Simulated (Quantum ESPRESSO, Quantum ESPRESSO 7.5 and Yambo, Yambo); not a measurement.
# Quasiparticle gap of MgS (honeycomb monolayer) in Yambo

Wanted: ground state, empty states, screening and self-energy for MgS (honeycomb monolayer).

Program: Quantum ESPRESSO 7.5 and Yambo 5.3.0. Level of theory: PBE and many-body steps on it, plane waves. Results are calculated unless marked as measured.

Report form: the programs' logs are mostly left out.

**1. Starting point**

The cell holds 2 atoms: 1 Mg and 1 S. Its edges and angles: a = 4.099 Å, b = 4.099 Å, c = 14.000 Å, α = 90.0°, β = 90.0°, γ = 120.0°. Vacuum lies along c.

The structure was relaxed with PBE. The runs that relaxed it are not among those shown.

**2. Ground state**

This step: Quantum ESPRESSO 7.5; DFT, PBE, plane waves, norm-conserving pseudopotentials.

The ground-state density comes first.

pw.in reads:

```
&control
  calculation = 'scf'
  prefix = 'x'
  outdir = 'o'
  pseudo_dir = 'pseudo'
/
&system
  ibrav = 0
  nat = 2
  ntyp = 2
  ecutwfc = 76.0
  nbnd = 13
  force_symmorphic = .true.
/
&electrons
  conv_thr = 1e-10
  electron_maxstep = 80
  mixing_beta = 0.5
/
ATOMIC_SPECIES
  Mg 24.305 Mg.upf
  S 32.06 S.upf
CELL_PARAMETERS angstrom
  4.0994673757 0.0000000001 0.0000000000
  -2.0497336879 3.5502428893 0.0000000000
  0.0000000000 0.0000000000 14.0000000000
ATOMIC_POSITIONS crystal
  Mg 0.3333333333 0.6666666667 0.5000251558
  S 0.6666666667 0.3333333333 0.4999748442
K_POINTS automatic
  9 9 1 0 0 0
```

Run with:

```bash
> OMP_NUM_THREADS=1 mpirun -n 4 pw.x -nk 4 -in pw.in > pw.out
```

Wall time 22 s (4 MPI ranks of Arm Neoverse N1, shared host); peak memory 0.59 GiB.

This step gave:

```yaml
total_energy: -1918.7596 eV
gap: 3.357 eV
k_of_the_valence_top: 0.3333, 0.3333, 0
k_of_the_conduction_bottom: 0, 0, 0
least_direct_gap: 3.848 eV
```

The gap is indirect, with the least direct gap 0.49 eV higher.

**3. Bands along the symmetry lines**

The cheap functional maps the bands first; the places of the edges decide which points the dearer methods must see.

pw.in reads:

```
&control
  calculation = 'bands'
  prefix = 'x'
  outdir = 'o'
  pseudo_dir = 'pseudo'
/
&system
  ibrav = 0
  nat = 2
  ntyp = 2
  ecutwfc = 76.0
  nbnd = 14
  force_symmorphic = .true.
/
&electrons
  conv_thr = 1e-9
  electron_maxstep = 80
  diago_full_acc = .true.
  diago_thr_init = 5e-6
/
ATOMIC_SPECIES
  Mg 24.305 Mg.upf
  S 32.06 S.upf
CELL_PARAMETERS angstrom
  4.0994673757 0.0000000001 0.0000000000
  -2.0497336879 3.5502428893 0.0000000000
  0.0000000000 0.0000000000 14.0000000000
ATOMIC_POSITIONS crystal
  Mg 0.3333333333 0.6666666667 0.5000251558
  S 0.6666666667 0.3333333333 0.4999748442
K_POINTS crystal
  25
  0.00000000 0.00000000 0.00000000 1
  0.06250000 0.00000000 0.00000000 1
  0.12500000 0.00000000 0.00000000 1
  0.18750000 0.00000000 0.00000000 1
  0.25000000 0.00000000 0.00000000 1
  0.31250000 0.00000000 0.00000000 1
  0.37500000 0.00000000 0.00000000 1
  0.43750000 0.00000000 0.00000000 1
  0.50000000 0.00000000 0.00000000 1
  0.47916667 0.04166667 0.00000000 1
  0.45833333 0.08333333 0.00000000 1
  0.43750000 0.12500000 0.00000000 1
  0.41666666 0.16666666 0.00000000 1
  0.39583333 0.20833333 0.00000000 1
  0.37500000 0.25000000 0.00000000 1
  0.35416666 0.29166666 0.00000000 1
  0.33333333 0.33333333 0.00000000 1
  0.29166666 0.29166666 0.00000000 1
  0.25000000 0.25000000 0.00000000 1
  0.20833333 0.20833333 0.00000000 1
  0.16666666 0.16666666 0.00000000 1
  0.12500000 0.12500000 0.00000000 1
  0.08333333 0.08333333 0.00000000 1
  0.04166667 0.04166667 0.00000000 1
  0.00000000 0.00000000 0.00000000 1
```

Run time: 20 s. Hardware: 4 MPI ranks; peak memory 0.4 GiB; 78 s of CPU time.

This step gave:

- gap: 3.357 eV
- k of the valence top: 0.3333, 0.3333, 0
- k of the conduction bottom: 0, 0, 0
- least direct gap: 3.848 eV

The gap is 3.357 eV, as in the run before at this level.

Electronic bands along the path, in eV, zero at the top of the highest filled band; v1 is the highest filled band, c1 the lowest empty one:

```tsv
point	v4	v3	v2	v1	c1	c2	c3	c4
Γ	-10.78	-0.83	-0.49	-0.49	3.36	5.51	5.58	6.87
halfway	-10.57	-1.80	-0.73	-0.51	4.58	5.64	6.21	6.97
M	-10.34	-2.75	-0.94	-0.10	4.87	5.17	7.40	7.92
halfway	-10.31	-2.61	-1.39	-0.06	5.33	5.71	7.42	7.65
K	-10.28	-2.35	-1.92	0.00	5.56	6.81	6.93	7.41
halfway	-10.51	-1.95	-0.95	-0.41	5.00	5.63	6.61	6.78
Γ	-10.78	-0.83	-0.49	-0.49	3.36	5.51	5.58	6.87
```

**4. Empty states on the mesh, 6×6×1 mesh, 541 bands**

The sums over transitions need many empty states on a uniform mesh; this step solves for them.

pw.in reads:

```
&control
  calculation = 'nscf'
  prefix = 'x'
  outdir = 'o'
  pseudo_dir = 'pseudo'
/
&system
  ibrav = 0
  nat = 2
  ntyp = 2
  ecutwfc = 76.0
  nbnd = 541
  force_symmorphic = .true.
/
&electrons
  conv_thr = 1e-9
  electron_maxstep = 80
  diago_full_acc = .true.
  diago_thr_init = 5e-6
/
ATOMIC_SPECIES
  Mg 24.305 Mg.upf
  S 32.06 S.upf
CELL_PARAMETERS angstrom
  4.0994673757 0.0000000001 0.0000000000
  -2.0497336879 3.5502428893 0.0000000000
  0.0000000000 0.0000000000 14.0000000000
ATOMIC_POSITIONS crystal
  Mg 0.3333333333 0.6666666667 0.5000251558
  S 0.6666666667 0.3333333333 0.4999748442
K_POINTS automatic
  6 6 1 0 0 0
```

It took 8.1 min on 4 MPI ranks; peak memory 3 GiB; 32 min of CPU time.

This step gave:

```
gap                                                           : 3.357 eV
k of the valence top                                          : 0.3333, 0.3333, 0
k of the conduction bottom                                    : 0, 0, 0
least direct gap                                              : 3.848 eV
k points computed                                             : 7
lowest point of the top converged band, above the valence top : 110.1983 eV
```

On this mesh the gap is 3.357 eV.

**5. Conversion and set-up**

This step: Yambo 5.3.0; conversion and set-up on PBE, plane waves, norm-conserving pseudopotentials.

The states are converted to the many-body program's format and the q mesh is built.

Run with:

```bash
> (cd o/x.save; p2y > p2y.log; mv SAVE ../..); yambo > setup.log
```

**6. Screening and self-energy, 6×6×1 mesh, 118 bands, screening to 129.3 eV**

G0W0 replaces the xc potential by the self-energy, built once from these orbitals. Only a window of levels is corrected, while the sums run over the empty bands that the input names.

This step: G0W0 on PBE, plane waves, norm-conserving pseudopotentials.

gw1.in reads:

```
HF_and_locXC
gw0
dyson
ppa
em1d
rim_cut
rim_w
RandQpts= 3000000
RandGvec= 100 RL
CUTGeo= "slab z"
RandGvecW= 9 RL
EXXRLvcs= 76 Ry
VXCRLvcs= 304 Ry
Chimod= "HARTREE"
% BndsRnXp
 1 | 118 |
%
NGsBlkXp= 9.5 Ry
% LongDrXp
 1 | 1 | 0 |
%
% GbndRnge
 1 | 118 |
%
DysSolver= "n"
ExtendOut
PPAPntXp= 27.21138 eV
% QPkrange
 7 | 7 | 7 | 10 |
 1 | 1 | 7 | 10 |
%
```

Run with:

```bash
> OMP_NUM_THREADS=1 mpirun -n 4 yambo -F gw1.in -J gw1 -C gw1 > gw1.log
```

Numbers from this step:

* G0W0 gap on the points computed: 6.238 eV
* starting gap on the mesh: 3.357 eV
* k of the valence top: 0.3333, 0.3333, 0
* k of the conduction bottom: 0, 0, 0
* least direct G0W0 gap on the computed points: 6.535 eV
* Z at the valence top: 0.7985
* Z at the conduction bottom: 0.8617

The gap on the mesh goes from 3.36 eV to 6.24 eV, a correction of +2.88 eV.

Limits: finite bands, cutoff and mesh. v1 is the top filled band, c1 the lowest empty one. The levels before and after the correction (eV, zero at the valence-band top of each column):

```tsv
	conduction bottom	valence top
Kohn-Sham	3.36	0.00
G0W0	6.24	0.00
```

```tsv
	level	energy (eV)
Kohn-Sham	Γ v2-v1	-0.490
Kohn-Sham	Γ c1	3.357
Kohn-Sham	Γ c2	5.511
Kohn-Sham	(0.333 0.333 0) v2	-1.921
Kohn-Sham	(0.333 0.333 0) v1	0.000
Kohn-Sham	(0.333 0.333 0) c1	5.559
Kohn-Sham	(0.333 0.333 0) c2	6.814
G0W0	Γ v2-v1	-0.296
G0W0	Γ c1	6.238
G0W0	Γ c2	7.982
G0W0	(0.333 0.333 0) v2	-1.982
G0W0	(0.333 0.333 0) v1	0.000
G0W0	(0.333 0.333 0) c1	8.598
G0W0	(0.333 0.333 0) c2	10.014
```

**7. Where the time went**

Times are wall times on the hardware named with each run, good to a factor of about two.

```tsv
step	time	memory (GiB)
ground state	22 s	0.59
bands along the symmetry lines	20 s	0.4
empty states on the mesh	8.1 min	3.0
```

**8. Summary of results**

```
PBE gap              : 3.36 eV, indirect
G0W0 gap on the mesh : 6.24 eV
GW settings          : 6×6×1 mesh, 118 bands, screening to 129.3 eV, Godby-Needs plasmon pole
known limits         : not at the basis limit
```

G0W0 moves the gap on the mesh from 3.36 eV to 6.24 eV (+2.88 eV), with Z of 0.80 and 0.86 at the edges. Only 2 of the mesh's irreducible points were corrected, so a valley elsewhere could overtake. Bands and cutoff are finite, so the gap is not at the basis limit. The miss can reach some tenths of an eV and take either sign; the mesh is an error of its own. In the G0W0 run levels were corrected at 2 k points alone, so a gap called «on the mesh» is the least over those, and an edge elsewhere would be missed.

[Paths, hosts, dates, memory and timing lines, banners, echoed tables and standing remarks are left out of the program output.]

[Logs are printed without paths, hosts, clocks, repeated set-up lines and the standing remarks that a program may print on its own settings, such as how far it seeks lower states.]

[Runs of the session that timed out or met a known fault of the program may be left out.]

[Hosts, paths, dates, database ids (printed as entryN), source tags and the programs' standing remarks are cut or masked in the printed files.]
